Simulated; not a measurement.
# Cu(111) / 3 layers Ni(111) / Cu(111): resistance against film thickness, part 2 of 2

Wanted: interface resistance and thickness dependence for Cu(111) / 3 layers Ni(111) / Cu(111).

unnamed code; plane-wave DFT, PBE, PAW files, collinear spin; ballistic transport by layer matching (Landauer), zero bias; PAW set soft_1.

So far. Step 4 (With 6 layers, film layers 6): The conductance of the junction is 8.0e14 S/m², 2.2 % under the 8.2e14 S/m² of the last finished run, within the error estimates, leads' steps apart, of 2.3 and 2 %.

## Step 5: With 8 layers, film layers 8

The stack now holds 8 film layers; the k-mesh follows the cell, and the energies span -0.27 to 0.27 eV.

System of this step: Cu(111) / 8 layers Ni(111) / Cu(111). The cell holds 18 atoms: 10 Cu and 8 Ni. Its edges and angles: a = 2.556 Å, b = 2.556 Å, c = 36.339 Å, α = 90.0°, β = 90.0°, γ = 120.0°. It derives from Cu and Ni. Regions: lead, 10 atoms (10 Cu); films, 8 atoms (8 Ni). The structure is stacked along c, and the current runs across the ab planes.

input.yaml reads:

```yaml
crystal:
  lattice:
    - [2.5561627297, 0.0, 0.0]
    - [-1.2780813649, 2.2137018601, 0.0]
    - [0.0, 0.0, 36.3388353781]
  atoms:
    - { symbol: Cu, position: [0.0, 0.0, 0.0287171852] }
    - { symbol: Cu, position: [0.3333333333, 0.6666666667, 0.0861515555] }
    - { symbol: Cu, position: [0.6666666667, 0.3333333333, 0.1435859259] }
    - { symbol: Cu, position: [0.0, 0.0, 0.2010202962] }
    - { symbol: Ni, position: [0.3333333333, 0.6666666667, 0.2563409999], spin: 1.0 }
    - { symbol: Ni, position: [0.6666666667, 0.3333333333, 0.309548037], spin: 1.0 }
    - { symbol: Ni, position: [0.0, 0.0, 0.3627550741], spin: 1.0 }
    - { symbol: Ni, position: [0.3333333333, 0.6666666667, 0.4159621111], spin: 1.0 }
    - { symbol: Ni, position: [0.6666666667, 0.3333333333, 0.4691691482], spin: 1.0 }
    - { symbol: Ni, position: [0.0, 0.0, 0.5223761853], spin: 1.0 }
    - { symbol: Ni, position: [0.3333333333, 0.6666666667, 0.5755832223], spin: 1.0 }
    - { symbol: Ni, position: [0.6666666667, 0.3333333333, 0.6287902594], spin: 1.0 }
    - { symbol: Cu, position: [0.0, 0.0, 0.6841109631] }
    - { symbol: Cu, position: [0.3333333333, 0.6666666667, 0.7415453334] }
    - { symbol: Cu, position: [0.6666666667, 0.3333333333, 0.7989797038] }
    - { symbol: Cu, position: [0.0, 0.0, 0.8564140741] }
    - { symbol: Cu, position: [0.3333333333, 0.6666666667, 0.9138484445] }
    - { symbol: Cu, position: [0.6666666667, 0.3333333333, 0.9712828148] }
magnetization:
  spin_polarized: true
kpoints:
  mp_grid: { grid: [17, 17, 1] }
hamiltonian:
  xc: pbe
  pseudopotentials: { kind: paw, paw: { folder: soft_1 } }
scf:
  occupations: { method: fermi_dirac, width: 0.1 }
output:
  transmission:
    leads: [[0, 1]]
    kmesh: [32, 32]
    e_range: [-0.27, 0.27]
    de: 0.036
  write_potential: true
  write_density: true
  volumetric_format: npy
```

Command:

```sh
$ dft run input.yaml --threads 4 --pin off --max-ram 8192MiB --backend cpu --events-out ev --progress --plain --runs-dir out
```

It took 3.6 min on 4 threads of Arm Neoverse V2, shared host; peak memory 2.5 GiB; 14 min of CPU time.

Numbers from this step:

```yaml
free_energy: -112969.6052 eV
energy_at_zero_smearing: -112969.3372 eV
fermi_energy: 16.97 eV
magnetization: 4.664 μB
absolute_magnetization: 5.379 μB
step_of_the_lead_s_potential: 2.9 meV
lead_conductance_per_cell: 0.7894 G₀
conductance_of_the_junction: 8.16e14 S/m²
junction_conductance_per_cell: 0.5957 G₀
estimated_errors_of_the_junction_s_conductance: 0.3, 0.5, 2.1, 1.6, 0.1 % (energy step, band edges, k-mesh, leads' steps, distance from neutral)
area_resistance_that_the_stack_adds_contact_term_taken_off_spin_by_spin: 0.3007 fΩ m²
```

Per spin. Transmission, zone mean against energy, zero at the Fermi level:

```tsv
energy (eV)	T up	T down
-0.270	0.546	0.529
-0.234	0.533	0.526
-0.198	0.560	0.550
-0.162	0.571	0.530
-0.126	0.574	0.548
-0.090	0.583	0.589
-0.054	0.591	0.596
-0.018	0.597	0.611
0.018	0.592	0.607
0.054	0.612	0.554
0.090	0.614	0.538
0.126	0.627	0.532
0.162	0.640	0.512
0.198	0.643	0.487
0.234	0.650	0.484
0.270	0.643	0.502
```

The conductance of the junction is 8.2e14 S/m², 1.4 % over the 8.0e14 S/m² of the last finished run, within the error estimates, leads' steps apart, of 2 and 2.1 %.

## Step 6: With 10 layers, film layers 10

The stack now holds 10 film layers; the k-mesh follows the cell, and the energies span -0.27 to 0.27 eV.

System of this step: Cu(111) / 10 layers Ni(111) / Cu(111). The cell holds 18 atoms: 8 Cu and 10 Ni. Cell: a = 2.556 Å, b = 2.556 Å, c = 36.032 Å, α = 90.0°, β = 90.0°, γ = 120.0°. It derives from Cu and Ni. Regions: lead, 8 atoms (8 Cu); films, 10 atoms (10 Ni). The structure is stacked along c, and the current runs across the ab planes.

input.yaml, the sections that differ from step 5:

```yaml
crystal:
  lattice:
    - [2.5561627297, 0.0, 0.0]
    - [-1.2780813649, 2.2137018601, 0.0]
    - [0.0, 0.0, 36.0316026416]
  atoms:
    - { symbol: Cu, position: [0.0, 0.0, 0.0289620496] }
    - { symbol: Cu, position: [0.3333333333, 0.6666666667, 0.0868861489] }
    - { symbol: Cu, position: [0.6666666667, 0.3333333333, 0.1448102482] }
    - { symbol: Cu, position: [0.0, 0.0, 0.2027343475] }
    - { symbol: Ni, position: [0.3333333333, 0.6666666667, 0.2585267575], spin: 1.0 }
    - { symbol: Ni, position: [0.6666666667, 0.3333333333, 0.312187478], spin: 1.0 }
    - { symbol: Ni, position: [0.0, 0.0, 0.3658481986], spin: 1.0 }
    - { symbol: Ni, position: [0.3333333333, 0.6666666667, 0.4195089192], spin: 1.0 }
    - { symbol: Ni, position: [0.6666666667, 0.3333333333, 0.4731696397], spin: 1.0 }
    - { symbol: Ni, position: [0.0, 0.0, 0.5268303603], spin: 1.0 }
    - { symbol: Ni, position: [0.3333333333, 0.6666666667, 0.5804910808], spin: 1.0 }
    - { symbol: Ni, position: [0.6666666667, 0.3333333333, 0.6341518014], spin: 1.0 }
    - { symbol: Ni, position: [0.0, 0.0, 0.687812522], spin: 1.0 }
    - { symbol: Ni, position: [0.3333333333, 0.6666666667, 0.7414732425], spin: 1.0 }
    - { symbol: Cu, position: [0.6666666667, 0.3333333333, 0.7972656525] }
    - { symbol: Cu, position: [0.0, 0.0, 0.8551897518] }
    - { symbol: Cu, position: [0.3333333333, 0.6666666667, 0.9131138511] }
    - { symbol: Cu, position: [0.6666666667, 0.3333333333, 0.9710379504] }
# magnetization, kpoints, hamiltonian, scf, output: as in step 5
```

Wall time 3.9 min (4 threads); peak memory 2.5 GiB; 15 min of CPU time.

This step gave:

```yaml
free_energy: -111398.6679 eV
energy_at_zero_smearing: -111398.3576 eV
fermi_energy: 17.13 eV
magnetization: 5.916 μB
absolute_magnetization: 6.805 μB
step_of_the_lead_s_potential: 4.9 meV
lead_conductance_per_cell: 0.7895 G₀
conductance_of_the_junction: 7.97e14 S/m²
junction_conductance_per_cell: 0.5822 G₀
estimated_errors_of_the_junction_s_conductance: 0, 1, 2.3, 3.7, 0.8 % (energy step, band edges, k-mesh, leads' steps, distance from neutral)
area_resistance_that_the_stack_adds_contact_term_taken_off_spin_by_spin: 0.3266 fΩ m²
```

Per spin. Table of transmission, zone mean by energy, zero at the Fermi level:

```tsv
energy (eV)	T up	T down
-0.270	0.556	0.507
-0.234	0.547	0.548
-0.198	0.560	0.517
-0.162	0.571	0.525
-0.126	0.579	0.595
-0.090	0.585	0.557
-0.054	0.585	0.547
-0.018	0.593	0.540
0.018	0.600	0.585
0.054	0.607	0.599
0.090	0.625	0.565
0.126	0.626	0.547
0.162	0.630	0.514
0.198	0.630	0.486
0.234	0.639	0.497
0.270	0.636	0.479
```

The conductance of the junction is 8.0e14 S/m², 2.3 % under the 8.2e14 S/m² of the last finished run, within the error estimates, leads' steps apart, of 2.1 and 2.3 %.

## Step 7: All levels side by side

Times are for 4 threads of Arm Neoverse V2, shared host. The series side by side:

```tsv
no.	film layers	area resistance that the stack adds (contact term taken off, spin by spin) (fΩ m²)	conductance of the junction (S/m²)	time	memory (GiB)
1	3	0.3136	7.92e14	2.8 min	1.3
2	5	0.2903	8.23e14	2.5 min	1.9
3	6	0.3153	8.04e14	2.4 min	1.9
4	8	0.3007	8.16e14	3.6 min	2.5
5	10	0.3266	7.97e14	3.9 min	2.5
```

## Step 8: Outcome

```yaml
area_resistance_3_layers: 0.314 fΩ m²
area_resistance_5_layers: 0.290 fΩ m²
area_resistance_6_layers: 0.315 fΩ m²
area_resistance_8_layers: 0.301 fΩ m²
area_resistance_10_layers: 0.327 fΩ m²
```

**Reading.** The stack adds 0.31 fΩ m² with 3 layers and 0.33 fΩ m² with 10. From 5 layers on no step exceeds the two runs' error estimates together, as expected where only the two interfaces scatter; half the mean, 0.15 fΩ m², is a rough coherent figure for one interface. Atoms sit on ideal sites and aren't relaxed. One magnetic start was tried, and the two spins conduct in parallel without mixing. Ni(111) is stretched by 2.6 % in plane to fit Cu(111), at its own atomic volume. 1 further run is left out: refused by the program, or repeats without effect or without named leads.

[Logs are printed without paths, hosts, clocks, repeated set-up lines and the standing remarks that a program may print on its own settings, such as how far it seeks lower states.]

[Hosts, paths, dates, database ids (printed as entryN), source tags and the programs' standing remarks are cut or masked in the printed files.]
